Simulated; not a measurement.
# Simulated STM of Ir(100)-(3x1)-S, hollow site, part 3 of 3

Wanted: filled- and empty-state images of Ir(100)-(3x1)-S, hollow site.

Plane-wave DFT, LDA, built-in PAW (the session's first sound run).

So far. Step 2 (Relaxation): The work function of the upper face is 5.38 eV.

**3. Band densities for the images (continued)**

Level of this step: plane-wave DFT, LDA, built-in PAW; Tersoff-Hamann images.

Band density in the ca plane at fractional y = 0.500, with atoms of Ir and S within 0.2 Å of it.

Ten steps, logarithmic in the rise over the least value, from '0' (0.00 Å⁻³) to '9' (0.25 Å⁻³), each cell a mean:
```
24555442233212444222232211000000000000000000
35677775212235676432222211000000000000000000
46899997311147887642112110000000000000000000
46899997400147888752112111000000000000000000
35788997311246787642223221000000000000000000
34677764223224666432344321100000000000000000
23444332233212343223344432100000000000000000
23444321233211333223344432100000000000000000
24566664223224566423344321100000000000000000
35788886311236777642233221000000000000000000
46899997400147888742122211000000000000000000
46899997310147887742112110000000000000000000
35787875212235776532222211000000000000000000
24555543223223454322232211000000000000000000
23444322233211232112222211000000000000000000
24565553222223454312222222110000000000000000
35788885211246777531113333321000000000000000
36899997310147888642123324431000000000000000
36899997310147888642123324431000000000000000
35788886211246777531113334321000000000000000
34566653222224555312222222210000000000000000
23444322233211232112222221000000000000000000
```
Columns run along c (16.0 Å, from fractional 0.28 to 0.94 of the cell), rows up along a (8.1 Å). Atoms in or near the plane, at fractional coordinates: Ir at (0.35, 0.17), Ir at (0.35, 0.50), Ir at (0.35, 0.83), Ir at (0.50, 0.17), Ir at (0.51, 0.50), Ir at (0.51, 0.83), S at (0.64, 0.17).

Band density in the ca plane at fractional y = 0.500, with atoms of Ir and S within 0.2 Å of it.

Ten steps, logarithmic in the rise over the least value, from '0' (0.00 Å⁻³) to '9' (0.76 Å⁻³), each cell a mean:
```
23455532233222444222333211000000000000000000
34677765222235676432222211000000000000000000
35788997411257787642122211000000000000000000
46899998410257888752112111000000000000000000
35788886311246787642222211000000000000000000
34667764222224576422333321000000000000000000
23455432233212343223444321000000000000000000
23444432233211343223444321000000000000000000
24566653222223565422343321000000000000000000
35788886311246787632222211000000000000000000
36899998410257888742112211000000000000000000
36898997411257787742112211000000000000000000
35677775322235676432222211000000000000000000
23455542233223454222333211000000000000000000
23444421233211232112222211000000000000000000
24566543222223454212222222210000000000000000
35788876311246676531113334421000000000000000
36899997410257788742113325531000000000000000
46899998410257888742013325531000000000000000
35788886311246777531113334421000000000000000
24566653222224554312212222210000000000000000
23444431233211232112222211000000000000000000
```
Columns run along c (16.0 Å, from fractional 0.28 to 0.94 of the cell), rows up along a (8.1 Å). Atoms in or near the plane, at fractional coordinates: Ir at (0.35, 0.17), Ir at (0.35, 0.50), Ir at (0.35, 0.83), Ir at (0.50, 0.17), Ir at (0.51, 0.50), Ir at (0.51, 0.83), S at (0.64, 0.17).

By hand: a state at energy E under a flat barrier decays with κ = 0.512 √(barrier in eV) Å⁻¹. For the window at +0.05 V the mean barrier is 5.38 − (+0.03) = 5.36 eV, so κ = 1.19 Å⁻¹ for states at the zone centre; the fit gives 1.37 Å⁻¹. It is larger, as for states with momentum along the surface, which decay faster.

Over the biases and setpoints the corrugation runs from 0.63 to 0.77 Å.

**4. Varying the input**

A run with a changed input: it repeats the earlier run that gave the images with kpoints.mp_grid.grid from [8, 22, 1] to [2, 6, 1]; its output block differs too.

Input file input.yaml:

```yaml
crystal:
  lattice:
    - [8.1458701193, 0.0, 0.0]
    - [0.0, 2.7152900398, 0.0]
    - [0.0, 0.0, 24.3747024494]
  atoms:
    - { symbol: Ir, position: [0.1666666667, 0.5, 0.3487222056] }
    - { symbol: Ir, position: [0.5000000017, 0.5, 0.3487222056] }
    - { symbol: Ir, position: [0.8333333317, 0.5, 0.3487222056] }
    - { symbol: Ir, position: [1.7e-09, 0.0, 0.427492398] }
    - { symbol: Ir, position: [0.3333333317, 0.0, 0.427492398] }
    - { symbol: Ir, position: [0.6666666667, 0.0, 0.427492398] }
    - { symbol: Ir, position: [0.1666666667, 0.5, 0.5035648843] }
    - { symbol: Ir, position: [0.5001279825, 0.5, 0.50510386] }
    - { symbol: Ir, position: [0.8332053508, 0.5, 0.50510386] }
    - { symbol: Ir, position: [-0.0050550419, 0.0, 0.5835757126] }
    - { symbol: Ir, position: [0.3383883752, 0.0, 0.5835757126] }
    - { symbol: Ir, position: [0.6666666667, 0.0, 0.5788996176] }
    - { symbol: S, position: [0.1666666667, 0.5, 0.6382819884] }
kpoints:
  mp_grid: { grid: [2, 6, 1] }
hamiltonian:
  xc: lda
scf:
  occupations: { method: fermi_dirac, width: 0.05 }
  convergence: { dr2_threshold: 1.0e-09 }
  n_extra_bands: 26
efield:
  axis: 3
  dipole_correction: true
  ramp_position: 0.97
  ramp_width: 0.06
output:
  band_densities: [{ e_range: [-0.4, 0] }, { e_range: [0, 0.4] }]
  write_potential: true
  write_density: true
  volumetric_format: npy
```

Command:

```
$ dft run input.yaml --threads 4 --pin off --max-ram 6144MiB --backend cpu --events-out ev --progress --plain --runs-dir out
```

Numbers of over 12 decimals in the logs are rounded to 6 here.

The program printed:

```text
[...]
Crystal: 13 atoms, lattice volume = 539.129 Å³
Basis set: ecut = 420 eV, 10635 PW (Γ)
Bands: 131, of which v1, the nominal top of the filled ones, is band 105 counted from 1 (104 counted from 0)
Symmetry: 4 space group operations
[...]
k-points: 8 of 12
[...]
SCF iter   1: F=—  HF=-140822.552619 eV  |F-HF|=—  |Δ(HF+E_count)|=         —  Δρ=9.54e-3  dr2=2.59e0  ethr=1.77e-3  p=0.085 e·Å  D=2.84e-2 V/Å  ΔV_dip=-0.69 eV  dr2_dipole=1.43e-1  V_vac-E_F(+/−)=4.87/5.57 eV  ⟨swp⟩=8.0  Hψ=4658  notcnv=0  defer=37
[...]
SCF iter  12: F=-140822.412857 eV  HF=-140822.412857 eV  |F-HF|=1.46e-10  |Δ(HF+E_count)|=   4.25e-9  Δρ=1.55e-7  dr2=4.16e-10  ethr=1.00e-12  p=0.060 e·Å  D=2.00e-2 V/Å  ΔV_dip=-0.49 eV  dr2_dipole=1.04e-11  V_vac-E_F(+/−)=5.48/5.96 eV  ⟨swp⟩=16.4  Hψ=3814  notcnv=0
SCF 1 converged in 12 iterations: F = -140822.412857 eV  dr2 = 4.16e-10
[...]
SCF converged after 12 iterations
Free energy (F): -140822.412857 eV
[...]
Internal energy: -140822.274604 eV  (E = F + TS)
E sigma→0 (E₀):  -140822.343730 eV
Entropy (-TS):   -0.138253 eV (-10.635 meV/atom)
Fermi energy:    4.479484 eV
Dipole field:    D = 0.020022 V/Å  (p = 0.059654 e·Å, saw-weighted, corrected)
Work function:   Φ+ = 5.4762 eV   Φ− = 5.9643 eV
[...]
--- Band table (eV; the first three rows and the last of 8) ---
  k-point 0: bands = [... 101 lower, 4.0566, 4.1046, 4.1106, 4.3564, 4.3987, 4.4407, 4.6270, 4.6608, ... 22 higher]
  k-point 1: bands = [... 101 lower, 3.6918, 3.8100, 4.0801, 4.2443, 4.3120, 4.3775, 4.5376, 4.5790, ... 22 higher]
  k-point 2: bands = [... 101 lower, 4.0992, 4.1945, 4.2320, 4.2824, 4.5264, 4.5513, 4.6459, 4.6933, ... 22 higher]
  k-point 7: bands = [... 101 lower, 5.1482, 5.1804, 5.1846, 5.4240, 5.5936, 5.8042, 6.0047, 6.0364, ... 22 higher]
--- Band densities, each state counted as filled ---
  window                                       electrons  max residual (eV)  cut levels
  e_range: [-0.4, 0]                            6.333333             2.6e-6           0
  e_range: [0, 0.4]                             5.833333             2.3e-5           0
```

The job ended after 13 s (4 threads of Intel Xeon Platinum 8488C (Sapphire Rapids), shared host; peak memory 1.8 GiB; 50 s of CPU time).

| quantity | this run | earlier run | difference |
| --- | --- | --- | --- |
| work function, upper face (eV) | 5.476 | 5.380 | 0.096 |
| work function, lower face (eV) | 5.964 | 5.893 | 0.072 |
| dipole along the normal (e·Å) | 0.05965 | 0.06264 | -0.0030 |
| decay constant at -0.4 V (Å⁻¹) | 1.389 | 1.339 | 0.050 |
| corrugation at -0.4 V, setpoint from 3.5 Å (Å) | 0.9536 | 0.6950 | 0.26 |
| decay constant at +0.4 V (Å⁻¹) | 1.282 | 1.307 | -0.025 |
| corrugation at +0.4 V, setpoint from 3.5 Å (Å) | 0.7698 | 0.6279 | 0.14 |

What moves beyond 0.01 in its unit (for the dipole 0.5 % and 5e-5 e·Å, for corrugations under 0.1 Å a tenth of their size): corrugation at -0.4 V, setpoint from 3.5 Å (+0.259 Å), corrugation at +0.4 V, setpoint from 3.5 Å (+0.142 Å), work function, upper face (+0.096 eV), dipole along the normal (-0.00299 e·Å) and work function, lower face (+0.0716 eV), among others.

The change shows in the results, which are not taken further.

**5. A changed input**

Another changed input: it repeats the earlier run that gave the images with basis.ecutwfc to 550 eV, total_charge to -1 and crystal.symmetry to detect: false; its output block differs too.

Changes to input.yaml since step 4:

```diff
@@ -19,4 +19,5 @@
     - { symbol: S, position: [0.1666666667, 0.5, 0.6382819884] }
+  symmetry: { detect: false }
 kpoints:
-  mp_grid: { grid: [2, 6, 1] }
+  mp_grid: { grid: [8, 22, 1] }
 hamiltonian:
@@ -37 +38,4 @@
   volumetric_format: npy
+basis:
+  ecutwfc: "550 eV"
+total_charge: -1
```

The program printed:

```text
Error: efield: with total_charge ≠ 0 without external_charges — the saw-weighted dipole of a charged cell depends on the ramp position (the isolated-slab reference a dipole correction restores does not exist for a charged slab), so the field energy is ill-defined under the jellium convention; neutralise the cell or drop the efield: block, which crystal.periodic lets a charged slab do
```

Run time: 0.02 s. Hardware: 4 threads; peak memory 0.043 GiB.

The input was rejected at the start.

The program's message: “Error: efield: with total_charge ≠ 0 without external_charges — the saw-weighted dipole of a charged cell depends on the ramp position (the isolated-slab reference a dipole correction restores does no …”

**6. Summary of results**

```
work function                                                          : 5.38 eV
filled states, sample bias -0.05 V, setpoint the mean density at 3.5 Å : corrugation 0.67 Å, highest over S
filled states, sample bias -0.4 V, setpoint the mean density at 3.5 Å  : corrugation 0.69 Å, highest over S
filled states, sample bias -1.2 V, setpoint the mean density at 3.5 Å  : corrugation 0.76 Å, highest over S
empty states, sample bias +0.05 V, setpoint the mean density at 3.5 Å  : corrugation 0.77 Å, highest over S
empty states, sample bias +0.4 V, setpoint the mean density at 3.5 Å   : corrugation 0.63 Å, highest 1.4 Å off the nearest upper atom (S)
empty states, sample bias +1.2 V, setpoint the mean density at 3.5 Å   : corrugation 0.70 Å, highest 1.4 Å off the nearest upper atom (S)
```

**Reading.** The bright spots lie over S in the filled states and over S or, by bias and height, over a site between the upper atoms in the empty states, with corrugations from 0.63 to 0.77 Å. Between 3 and 5 Å the density falls as exp(−2κz) with κ from 1.26 to 1.40 Å⁻¹, so the current drops by a factor of 12 to 17 per ångström. Windows of 0.1 eV or less hold few states of the mesh, so their images are sensitive to sampling. The Tersoff-Hamann model takes an s-wave tip and leaves out forces between tip and sample. The in-plane cell was held at the value typed in, not relaxed. Spin-orbit coupling is left out, which matters for the bands of elements this heavy.

[Logs are printed without paths, hosts, clocks, repeated set-up lines and the standing remarks that a program may print on its own settings, such as how far it seeks lower states.]

[Hosts, paths, dates, database ids (printed as entryN), source tags and the programs' standing remarks are cut or masked in the printed files.]
